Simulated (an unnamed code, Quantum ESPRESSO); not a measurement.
# STM maps of Mo(110), 3 layers, 2×2 cell, N on a longbridge site, part 4 of 4

Wanted: constant-height and constant-current maps of Mo(110), 3 layers, 2×2 cell, N on a longbridge site.

Quantum ESPRESSO 7.5; plane-wave DFT, LDA, GBRV ultrasoft pseudopotentials; geometry and cross-check by the unnamed code with PAW datasets.

So far. Step 2 (Geometry from the unnamed code): The relaxation lowers the energy by 124 meV an atom. Held were the atoms numbered 1, 2, 3 and 4; the forces quoted are those on the free ones. Step 4 (Electrostatic potential): The vacuum slopes by 35 meV/Å, alike on both sides: the field of the images of an uncorrected polar slab, so these levels are no clean work functions.

## (9) Cross-check with the unnamed code

As a check, the same structure is run in the unnamed code.

Level of this step: plane-wave DFT, PBE, unnamed-code PAW (unnamed code).

Contents of input.yaml:

```yaml
crystal:
  lattice:
    - [4.4547727215, -3.15, 0.0]
    - [4.4547727215, 3.15, 0.0]
    - [0.0, 0.0, 21.4547727215]
  atoms:
    - { symbol: Mo, position: [0.0, 0.0, 0.3495725682] }
    - { symbol: Mo, position: [0.0, 0.5, 0.3495725682] }
    - { symbol: Mo, position: [0.5, 0.0, 0.3495725682] }
    - { symbol: Mo, position: [0.5, 0.5, 0.3495725682] }
    - { symbol: Mo, position: [0.25, 0.25, 0.4490171452] }
    - { symbol: Mo, position: [0.25, 0.75, 0.452445214] }
    - { symbol: Mo, position: [0.75, 0.25, 0.452445214] }
    - { symbol: Mo, position: [0.75, 0.75, 0.4479164634] }
    - { symbol: Mo, position: [-0.0019162731, -0.0019162731, 0.5523852432] }
    - { symbol: Mo, position: [-0.0038114845, 0.5038114845, 0.5532847187] }
    - { symbol: Mo, position: [0.5038114845, -0.0038114845, 0.5532847187] }
    - { symbol: Mo, position: [0.5019162731, 0.5019162731, 0.5523852432] }
    - { symbol: "N", position: [0.25, 0.25, 0.6043209965] }
kpoints:
  mp_grid: { grid: [8, 8, 1] }
hamiltonian:
  xc: pbe
scf:
  occupations: { method: fermi_dirac, width: 0.05 }
  convergence: { dr2_threshold: 1.0e-08 }
output:
  band_densities:
    - { e_range: [-0.5, 0.0] }
    - { e_range: [0.0, 0.5] }
    - { e_range: [-1.5, 0.0] }
  write_potential: true
  write_density: true
  volumetric_format: npy
```

The run is started by

```
$ dft run input.yaml --threads 4 --pin off --max-ram 8192MiB --backend cpu --events-out ev --progress --plain --runs-dir out
```

Numbers of over 12 decimals in the logs are rounded to 6 here.

The log of the run:

```text
[...]
Crystal: 13 atoms, lattice volume = 602.130 Å³
Basis set: ecut = 420 eV, 11747 PW (Γ)
Bands: 104, of which v1, the nominal top of the filled ones, is band 87 counted from 1 (86 counted from 0)
Symmetry: 4 space group operations
[...]
k-points: 21 of 64
[...]
SCF iter   1: F=—  HF=-59847.919644 eV  |F-HF|=—  |Δ(HF+E_count)|=         —  Δρ=6.38e-3  dr2=2.05e0  ethr=1.77e-3  ⟨swp⟩=9.4  Hψ=11113  notcnv=0  defer=2
[...]
SCF iter   9: F=-59847.866913 eV  HF=-59847.866913 eV  |F-HF|=7.42e-10  |Δ(HF+E_count)|=   2.73e-8  Δρ=7.17e-7  dr2=7.76e-9  ethr=5.78e-12  ⟨swp⟩=11.6  Hψ=6837  notcnv=0
SCF 1 converged in 9 iterations: F = -59847.866913 eV  dr2 = 7.76e-9
[...]
NSCF: frozen V_eff on 1 k-points
WARN: The output density's exchange-correlation potential varies sharply where the density is thin. Do not read a vacuum level from v_tot or v_xc, or from such a field of the output density. On a cell that repeats whose density bears no net charge and no dipole along the vacuum's axis use v_es (v_loc + v_h of the components); under efield.dipole_correction with no amplitude use v_es + v_field, which holds any externa [...]
SCF converged after 9 iterations
Free energy (F): -59847.866913 eV
[...]
Internal energy: -59847.766004 eV  (E = F + TS)
E sigma→0 (E₀):  -59847.816458 eV
Entropy (-TS):   -0.100909 eV (-7.762 meV/atom)
Fermi energy:    3.508184 eV
[...]
--- Band table (eV; the first three rows and the last of 21) ---
  k-point 0: bands = [... 83 lower, 3.7408, 4.1069, 4.2240, 4.2504, 4.6761, 4.7481, 4.8449, 4.9185, ... 13 higher]
  k-point 1: bands = [... 83 lower, 3.5407, 3.9535, 4.1273, 4.1554, 4.4481, 4.5953, 4.7554, 4.7679, ... 13 higher]
  k-point 2: bands = [... 83 lower, 3.2532, 3.3972, 3.7927, 3.8278, 3.9427, 4.2599, 4.4227, 4.5177, ... 13 higher]
  k-point 20: bands = [... 83 lower, 2.7257, 2.7480, 2.7511, 2.7644, 2.9367, 3.0553, 3.3847, 3.6322, ... 13 higher]
--- Band densities, each state counted as filled ---
  window                                       electrons  max residual (eV)  cut levels
  e_range: [-0.5, 0]                            4.875000             1.7e-5           0
  e_range: [0, 0.5]                             6.406250             9.6e-5           0
  e_range: [-1.5, 0]                           18.875000             1.7e-5           0
```

It took 44 s on 4 threads of Arm Neoverse V2, shared host; peak memory 2.3 GiB.

Numbers from this step:

| Quantity | Value |
| --- | --- |
| free energy | -59847.8669 eV |
| energy at zero smearing | -59847.8165 eV |
| smearing term TS | 0.1009 eV |
| Fermi energy | 3.508 eV |
| corrugation, -0.5 to 0 eV, current set at 2.5 Å | 0.4321 Å |
| corrugation, -0.5 to 0 eV, current set at 3.5 Å | 0.4790 Å |
| decay constant κ of the states from -0.5 to 0 eV (the density falls as exp(−2κz)) | 1.308 Å⁻¹ |
| apparent barrier height (κ/0.512)², -0.5 to 0 eV | 6.518 eV |
| corrugation, 0 to 0.5 eV, current set at 2.5 Å | 0.5225 Å |
| corrugation, 0 to 0.5 eV, current set at 3.5 Å | 0.6301 Å |
| decay constant κ of the states from 0 to 0.5 eV (the density falls as exp(−2κz)) | 1.207 Å⁻¹ |
| apparent barrier height (κ/0.512)², 0 to 0.5 eV | 5.554 eV |
| corrugation, -1.5 to 0 eV, current set at 2.5 Å | 0.2112 Å |
| corrugation, -1.5 to 0 eV, current set at 3.5 Å | 0.1779 Å |

Tip height over the top atom over a1 and a2. Window -0.5 to 0 eV about the Fermi level; constant current, set by the mean density at 2.5 Å.

Ten even steps from '_' (2.26 Å) to '@' (2.69 Å), each cell a mean:
```
##**++==--::....____......::::--====++**##%%%%@@@@@@@@@@%%%%
%%##**++++==--::::::::::----====++++**####%%@@@@@@@@@@@@@@%%
%%%%##****++======----======++++****##%%%%%%@@@@@@@@@@@@@@@@
%%%%####****++++++++++++++****######%%%%%%@@@@@@@@@@@@@@@@@@
%%%%####******++++++******####%%%%%%%%@@@@@@@@@@@@@@@@@@@@@@
%%######****************####%%%%%%@@@@@@@@@@@@@@@@@@@@@@%%%%
####****++++++++++****####%%%%@@@@@@@@@@@@@@@@@@@@@@%%%%%%##
**++++++==========++++**####%%@@@@@@@@@@@@@@@@@@@@%%%%####**
++====------------====++**##%%%%@@@@@@@@@@@@@@@@%%%%##****++
----::::........::::--==++**##%%%%@@@@@@@@@@@@%%%%##**++++==
::::....__________....::==++**####%%%%@@@@@@%%%%##****++==--
......__________________::--==++**##%%%%%%%%%%####**++==--::
..__............__________..::==++**############**++==--::..
____..::::::--::::..________..::--==++****####****++==--::..
____..::----====----::..______..::--==++********++++==::..__
____..::--==========--::..______..::====++******++====::..__
______..::--========----..______..::--==++++****++++==--::..
________..::--======----::..____....--==++++******++++==--..
..________..::--------::....____..::--==++************++==--
--..________....::::::::....__....::--==++**##########**++==
==--::..__________..............::--==++**####%%%%%%####**++
**++==::..______________......::--==++****##%%%%%%%%%%%%####
```
Columns: a1 from 0 to 0.975; rows upwards: a2 from 0 to 0.975.

Tip height over the top atom over a1 and a2. Window -0.5 to 0 eV about the Fermi level; constant current, set by the mean density at 3.5 Å.

Ten even steps from '_' (3.21 Å) to '@' (3.69 Å), each cell a mean:
```
####**++====----::::::::----====++****####%%%%@@@@@@@@@@%%%%
%%####**++++======----======++++****##%%%%%%@@@@@@@@@@@@@@%%
%%%%####****++++++++++++++++****####%%%%%%@@@@@@@@@@@@@@@@@@
%%%%%%####******************####%%%%%%@@@@@@@@@@@@@@@@@@@@@@
%%%%%%######**********########%%%%%%@@@@@@@@@@@@@@@@@@@@@@@@
%%%%########********######%%%%%%@@@@@@@@@@@@@@@@@@@@@@@@@@%%
######**************######%%%%@@@@@@@@@@@@@@@@@@@@@@@@%%%%%%
##******++++++++++****####%%%%@@@@@@@@@@@@@@@@@@@@@@%%%%####
**++++============++++**####%%%%@@@@@@@@@@@@@@@@%%%%%%####**
++====------------====++**####%%%%@@@@@@@@@@@@@@%%%%##****++
----::::::......::::--==++****##%%%%%%@@@@@@%%%%%%##****++==
::::....__________..::::--==++**####%%%%%%%%%%%%####**++==--
::..__________________..::--==++****####%%%%######**++====--
....____________________..::--==++++**##########****++==--::
..________________________..::--==++++****####******++==--::
..__________________________..::--==++++**********++++==--::
..____________________________..::--==++************++==--::
::..__________________________..::--==++**************++==--
--::..________________________..::--==++****########****++==
==--::..____________________..::--==++++**############****++
++==--::::..____________....::::--==++****####%%%%%%%%####**
****++==--::..............::::--==++****##%%%%%%%%%%%%%%%%##
```
Columns: a1 from 0 to 0.975; rows upwards: a2 from 0 to 0.975.

## (10) Ground state, with diagonalization = rmm-davidson

How much does a setting matter? One run is repeated with a change.

Level of this step: plane-wave DFT, LDA, GBRV ultrasoft pseudopotentials (Quantum ESPRESSO 7.5).

Contents of scf.w0.in:

```
&control
  prefix = 'scf.w0'
  outdir = './out'
  pseudo_dir = './pseudo'
  calculation = 'scf'
  tprnfor = .true.
/
&system
  ibrav = 0
  nat = 13
  ntyp = 2
  ecutwfc = 40
  ecutrho = 200
  occupations = 'smearing'
  smearing = 'gaussian'
  degauss = 0.01
/
&electrons
  conv_thr = 1e-07
  mixing_beta = 0.4
  electron_maxstep = 120
  mixing_mode = 'local-TF'
  diagonalization = 'rmm-davidson'
/
ATOMIC_SPECIES
  Mo  95.9500  mo_lda_v1.uspp.F.UPF
  N   14.0070  n_lda_v1.2.uspp.F.UPF
CELL_PARAMETERS angstrom
  4.45477272150000 -3.15000000000000 0.00000000000000
  4.45477272150000 3.15000000000000 0.00000000000000
  0.00000000000000 0.00000000000000 21.45477272150000
ATOMIC_POSITIONS crystal
  Mo  0.000000000000 0.000000000000 0.349572568200
  Mo  0.000000000000 0.500000000000 0.349572568200
  Mo  0.500000000000 0.000000000000 0.349572568200
  Mo  0.500000000000 0.500000000000 0.349572568200
  Mo  0.250000000000 0.250000000000 0.449017145231
  Mo  0.250000000000 0.750000000000 0.452445213960
  Mo  0.750000000000 0.250000000000 0.452445213960
  Mo  0.750000000000 0.750000000000 0.447916463366
  Mo  -0.001916273108 -0.001916273108 0.552385243231
  Mo  -0.003811484511 0.503811484511 0.553284718737
  Mo  0.503811484511 -0.003811484511 0.553284718737
  Mo  0.501916273108 0.501916273108 0.552385243231
  N   0.250000000000 0.250000000000 0.604320996504
K_POINTS automatic
  4 4 1 0 0 0
```

The run is started by

```
$ OMP_NUM_THREADS=1 mpirun -n 4 pw.x -nk 1 -in scf.w0.in > scf.w0.out
```

The log of the run:

```text
[banner, memory and clock lines left out]
Program PWSCF v.7.5 starts
[citation notice left out]

[...]
Message from routine setup:
[...]
bravais-lattice index     =            0
     lattice parameter (alat)  =      10.3103  a.u.
     unit-cell volume          =    4063.3723 (a.u.)^3
     number of atoms/cell      =           13
     number of atomic types    =            2
     number of electrons       =       173.00
     number of Kohn-Sham states=          104
     kinetic-energy cutoff     =      40.0000  Ry
     charge density cutoff     =     200.0000  Ry
     scf convergence threshold =      1.0E-07
     mixing beta               =       0.4000
     number of iterations used =            8  local-TF  mixing
     Exchange-correlation= SLA  PZ   NOGX NOGC
                           (   1   1   0   0   0   0   0)

[...]
PseudoPot. # 1 for Mo read from file:
     ./pseudo/mo_lda_v1.uspp.F.UPF
     Pseudo is Ultrasoft + core correction, Zval = 14.0
     Generated by new atomic code, or converted to UPF format
     Using radial grid of  889 points,  6 beta functions with:
                l(1) =   0
                l(2) =   0
                l(3) =   1
                l(4) =   1
                l(5) =   2
                l(6) =   2
     Q(r) pseudized with  6 coefficients,  rinner =    1.000   1.000   1.000
                                                       1.000   1.000

     PseudoPot. # 2 for N  read from file:
     ./pseudo/n_lda_v1.2.uspp.F.UPF
     Pseudo is Ultrasoft + core correction, Zval =  5.0
     Generated by new atomic code, or converted to UPF format
     Using radial grid of  729 points,  4 beta functions with:
                l(1) =   0
                l(2) =   0
                l(3) =   1
                l(4) =   1
     Q(r) pseudized with  8 coefficients,  rinner =    0.900   0.900   0.900

     atomic species   valence    mass     pseudopotential
     Mo               14.00    95.95000     Mo( 1.00)
     N                 5.00    14.00700     N ( 1.00)

      4 Sym. Ops. (no inversion) found ( 2 have fractional translation)

[...]
number of k points=     7  Gaussian smearing, width (Ry)=  0.0100
[...]
Dense  grid:   194097 G-vectors     FFT dimensions: (  48,  48, 192)

     Smooth grid:   138881 G-vectors     FFT dimensions: (  48,  48, 180)

     Initial potential from superposition of free atoms

     starting charge     172.9898, renormalised to     173.0000

     negative rho (up, down):  1.575E-02 0.000E+00
     Starting wfcs are  160 randomized atomic wfcs

     Self-consistent Calculation

     iteration #  1     ecut=    40.00 Ry     beta= 0.40
     Davidson diagonalization with overlap
     ethr =  1.00E-02,  avg # of iterations =  2.0

     negative rho (up, down):  8.140E-03 0.000E+00

     total energy              =   -1693.60366852 Ry
     estimated scf accuracy    <       3.90242648 Ry

     iteration #  2     ecut=    40.00 Ry     beta= 0.40
[...]
negative rho (up, down):  4.021E-03 0.000E+00

[...]
total energy              =   -1693.32130986 Ry
     estimated scf accuracy    <       1.80277590 Ry

     iteration #  3     ecut=    40.00 Ry     beta= 0.40
     RMM-DIIS diagonalization
[...]
negative rho (up, down):  2.975E-03 0.000E+00

[...]
total energy              =   -1693.37824242 Ry
     estimated scf accuracy    <       0.40543323 Ry

     iteration #  4     ecut=    40.00 Ry     beta= 0.40
     RMM-DIIS diagonalization
[...]
negative rho (up, down):  2.752E-03 0.000E+00

[...]
total energy              =   -1693.40024784 Ry
     estimated scf accuracy    <       0.14249872 Ry

     iteration #  5     ecut=    40.00 Ry     beta= 0.40
[...]
negative rho (up, down):  2.734E-03 0.000E+00

[...]
total energy              =   -1693.41907150 Ry
     estimated scf accuracy    <       0.06883879 Ry

     iteration #  6     ecut=    40.00 Ry     beta= 0.40
     RMM-DIIS diagonalization
[...]
negative rho (up, down):  2.760E-03 0.000E+00

[...]
total energy              =   -1693.41664094 Ry
     estimated scf accuracy    <       0.03448939 Ry

[...]
iteration # 15     ecut=    40.00 Ry     beta= 0.40
[...]
negative rho (up, down):  1.817E-02 0.000E+00

[...]
total energy              =   -1693.40716900 Ry
     estimated scf accuracy    <       0.00003675 Ry

     iteration # 16     ecut=    40.00 Ry     beta= 0.40
     RMM-DIIS diagonalization
[...]
negative rho (up, down):  1.800E-02 0.000E+00

[...]
total energy              =   -1693.40717264 Ry
     estimated scf accuracy    <       0.00000095 Ry

     iteration # 17     ecut=    40.00 Ry     beta= 0.40
     RMM-DIIS diagonalization
[...]
negative rho (up, down):  1.794E-02 0.000E+00

[...]
total energy              =   -1693.40717319 Ry
     estimated scf accuracy    <       0.00000121 Ry

     iteration # 18     ecut=    40.00 Ry     beta= 0.40
     RMM-DIIS diagonalization
[...]
negative rho (up, down):  1.791E-02 0.000E+00

[...]
End of self-consistent calculation

          k = 0.0000 0.0000 0.0000 ( 17347 PWs)   bands (ev):

   -57.8754 -57.7340 -57.6852 -57.6752 -57.6624 -57.6104 -57.5625 -57.5483
   -57.4874 -57.4776 -57.4351 -57.3469 -32.5966 -32.5837 -32.5835 -32.5757
   -32.4357 -32.4329 -32.3064 -32.2583 -32.1832 -32.1428 -32.1256 -32.0606
   -31.9343 -31.8954 -31.7817 -31.7345 -31.6698 -31.6563 -31.6524 -31.6500
   -31.6304 -31.6243 -31.5809 -31.3446 -31.3168 -31.3156 -31.3064 -31.2767
   -31.2757 -31.2695 -31.2176 -31.1566 -31.1302 -31.1042 -31.0846 -31.0073
   -10.7020  -3.1446  -2.3580  -2.0149  -1.8303  -1.7044  -1.6312  -1.5840
    -1.5560  -1.5379  -1.4375  -1.0393  -1.0156  -0.9697  -0.3860   0.0470
     0.0797   0.1205   0.1601   0.2798   0.3270   0.6609   0.7093   0.8291
     0.9422   1.6082   1.7010   1.9699   1.9704   2.2694   2.2746   2.4714
     2.5019   3.4677   3.4796   3.5290   3.8813   3.9903   4.0338   4.4386
     4.5120   4.6046   4.6912   4.7593   4.8279   4.8873   4.9017   4.9065
     4.9830   5.0011   5.0561   5.0764   5.2643   5.2795   5.3801   5.4060

          k = 0.1531 0.2165 0.0000 ( 17373 PWs)   bands (ev):

   -57.8494 -57.7227 -57.7106 -57.6807 -57.6549 -57.6157 -57.5504 -57.5439
   -57.4914 -57.4907 -57.4297 -57.3627 -32.5428 -32.5092 -32.4923 -32.4632
   -32.3915 -32.3573 -32.2668 -32.2127 -32.1613 -32.0896 -32.0871 -32.0220
   -31.9615 -31.9316 -31.8289 -31.8017 -31.7328 -31.7135 -31.6638 -31.6117
   -31.5908 -31.5662 -31.5116 -31.4604 -31.4122 -31.3704 -31.3559 -31.3069
   -31.2862 -31.2848 -31.2393 -31.2171 -31.1995 -31.1923 -31.0912 -31.0612
   -10.6585  -2.7249  -2.1539  -1.7129  -1.6612  -1.4259  -1.3475  -1.2977
    -1.2454  -1.1345  -1.0796  -0.8525  -0.7951  -0.5584  -0.1922   0.1562
     0.2342   0.3297   0.3994   0.4211   0.4997   0.6411   0.7382   0.8807
     1.0552   1.3763   1.5355   1.6198   1.6356   1.9303   2.0013   2.1818
     2.6781   2.7850   2.8679   3.0450   3.1799   3.5659   3.6022   3.7159
     4.0361   4.2072   4.2855   4.3395   4.4957   4.5131   4.6464   4.6534
     4.8322   4.8830   4.9187   5.0110   5.0882   5.2470   5.2846   5.3755

[...]
the Fermi energy is     3.2788 ev

!    total energy              =   -1693.40717335 Ry
     estimated scf accuracy    <       0.00000006 Ry
     smearing contrib. (-TS)   =      -0.00691024 Ry
     internal energy E=F+TS    =   -1693.40026311 Ry

     The total energy is F=E-TS. E is the sum of the following terms:
     one-electron contribution =  -12502.25194810 Ry
     hartree contribution      =    6247.00868228 Ry
     xc contribution           =    -234.95535035 Ry
     ewald contribution        =    4796.79835306 Ry

     convergence has been achieved in  18 iterations

     negative rho (up, down):  1.791E-02 0.000E+00

     Forces acting on atoms (cartesian axes, Ry/au):

     atom    1 type  1   force =     0.00974554   -0.00000000    0.01745094
     atom    2 type  1   force =     0.00000000    0.00939970    0.02876060
     atom    3 type  1   force =    -0.00000000   -0.00939970    0.02876060
     atom    4 type  1   force =    -0.00974554   -0.00000000    0.01745094
     atom    5 type  1   force =     0.00000000    0.00000000   -0.00212931
     atom    6 type  1   force =     0.00000000    0.00000000    0.00069960
     atom    7 type  1   force =     0.00000000    0.00000000    0.00069960
     atom    8 type  1   force =     0.00000000    0.00000000   -0.00258897
     atom    9 type  1   force =     0.00256846    0.00000000   -0.01929130
     atom   10 type  1   force =     0.00000000   -0.01048671   -0.00981136
     atom   11 type  1   force =    -0.00000000    0.01048671   -0.00981136
     atom   12 type  1   force =    -0.00256846   -0.00000000   -0.01929130
     atom   13 type  2   force =     0.00000000    0.00000000   -0.03089870

     Total force =     0.069043     Total SCF correction =     0.001069

[...]
```

Beside the run it was changed from:

```tsv
quantity	this run	unchanged run	difference
free energy (eV)	-23039.98	-23039.98	6.8e-7
SCF iterations	18	20
```

The free energy moves by +5.2e-05 meV an atom.

## (11) Results

```
corrugation, -0.5 to 0 eV, current set at 2.5 Å : 0.66 Å
corrugation, 0 to 0.5 eV, current set at 2.5 Å  : 0.71 Å
corrugation, -1.5 to 0 eV, current set at 2.5 Å : 0.53 Å
```

The largest range of heights, 0.71 Å, belongs to the window 0 to 0.5 eV. For filled states (-0.5 to 0 eV) the brightest point lies 1.2 Å, in the plane, from a lower Mo atom (1.1 Å under the top plane), and the map's contrast (largest over least) is 8.3. For empty states (0 to 0.5 eV) the brightest point lies 0.7 Å, in the plane, from a lower Mo atom (1.1 Å under the top plane), and the map's contrast (largest over least) is 20. Corrugations from the two codes differ by at most 0.32 Å; the cause was not traced. The unnamed code ran under PBE. The images are Tersoff-Hamann maps for an s-wave tip at heights below those of a real microscope, with no tip-induced band bending.

[Logs are printed without paths, hosts, clocks, repeated set-up lines and the standing remarks that a program may print on its own settings, such as how far it seeks lower states.]

[Hosts, paths, dates, database ids (printed as entryN), source tags and the programs' standing remarks are cut or masked in the printed files.]

[Maps of the electrostatic potential energy from the unnamed code leave out the sawtooth potential of an applied field or a dipole correction, so their vacuum need not be flat; planar profiles and work functions include it.]
